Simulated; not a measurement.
Hf2CO2 (MXene monolayer), computed twice by G0W0.

The cell holds 5 atoms: 1 C, 2 Hf and 2 O. Its edges and angles: a = 3.230 Å, b = 3.230 Å, c = 32.400 Å, α = 90.0°, β = 90.0°, γ = 120.0°. Vacuum lies along c.

```xyz
5
Lattice="3.2304 0.0000 0.0000 -1.6152 2.7976 0.0000 0.0000 0.0000 32.4000" Properties=species:S:1:pos:R:3
C     0.0000    0.0000   16.2000
Hf    0.0000    1.8651   17.5666
Hf    1.6152    0.9325   14.8334
O     1.6152    0.9325   18.4992
O     0.0000    1.8651   13.9008
```

The structure was relaxed with PBEsol-D3(BJ). The runs that relaxed it are not among those shown. Spin-orbit coupling is left out unless a run names it. PAW set soft_2, made with PBE.

The first (start PBEsol, 6×6×1 mesh, 271 empty bands, screening to 55 eV; 4 threads of Arm Neoverse V1, shared host) gave, on its mesh: starting gap 0.89 eV, G0W0 gap 1.76 eV, mean of 1 + 4πα/V (set by the cell height) 2.82, 70 s.

Q: The second changes empty bands from 271 to 109 and screening cutoff (eV) from 55.0 to 30. What does it give?

It gave: starting gap 0.89 eV, G0W0 gap 1.68 eV, mean of 1 + 4πα/V (set by the cell height) 2.83, 25 s. The G0W0 gap moves by −0.07 eV, +0.00 eV from the start and −0.07 eV from the correction. Σc changes by +0.23 eV at the valence top and +0.16 eV at the conduction bottom, and Σx − Vxc between them by +0.0001 eV.

Limits: not at the basis limit; coarse mesh for a sheet; no spin-orbit coupling.

[Paths, hosts, dates, memory and timing lines, banners, echoed tables and standing remarks are left out of the program output.]

[Logs are printed without paths, hosts, clocks, repeated set-up lines and the standing remarks that a program may print on its own settings, such as how far it seeks lower states.]

[Runs of the session that timed out or met a known fault of the program may be left out.]

[Cells called generated may have been cut or substituted from an entry of the Crystallography Open Database or the Materials Project.]

[Hosts, paths, dates, database ids (printed as entryN), source tags and the programs' standing remarks are cut or masked in the printed files.]
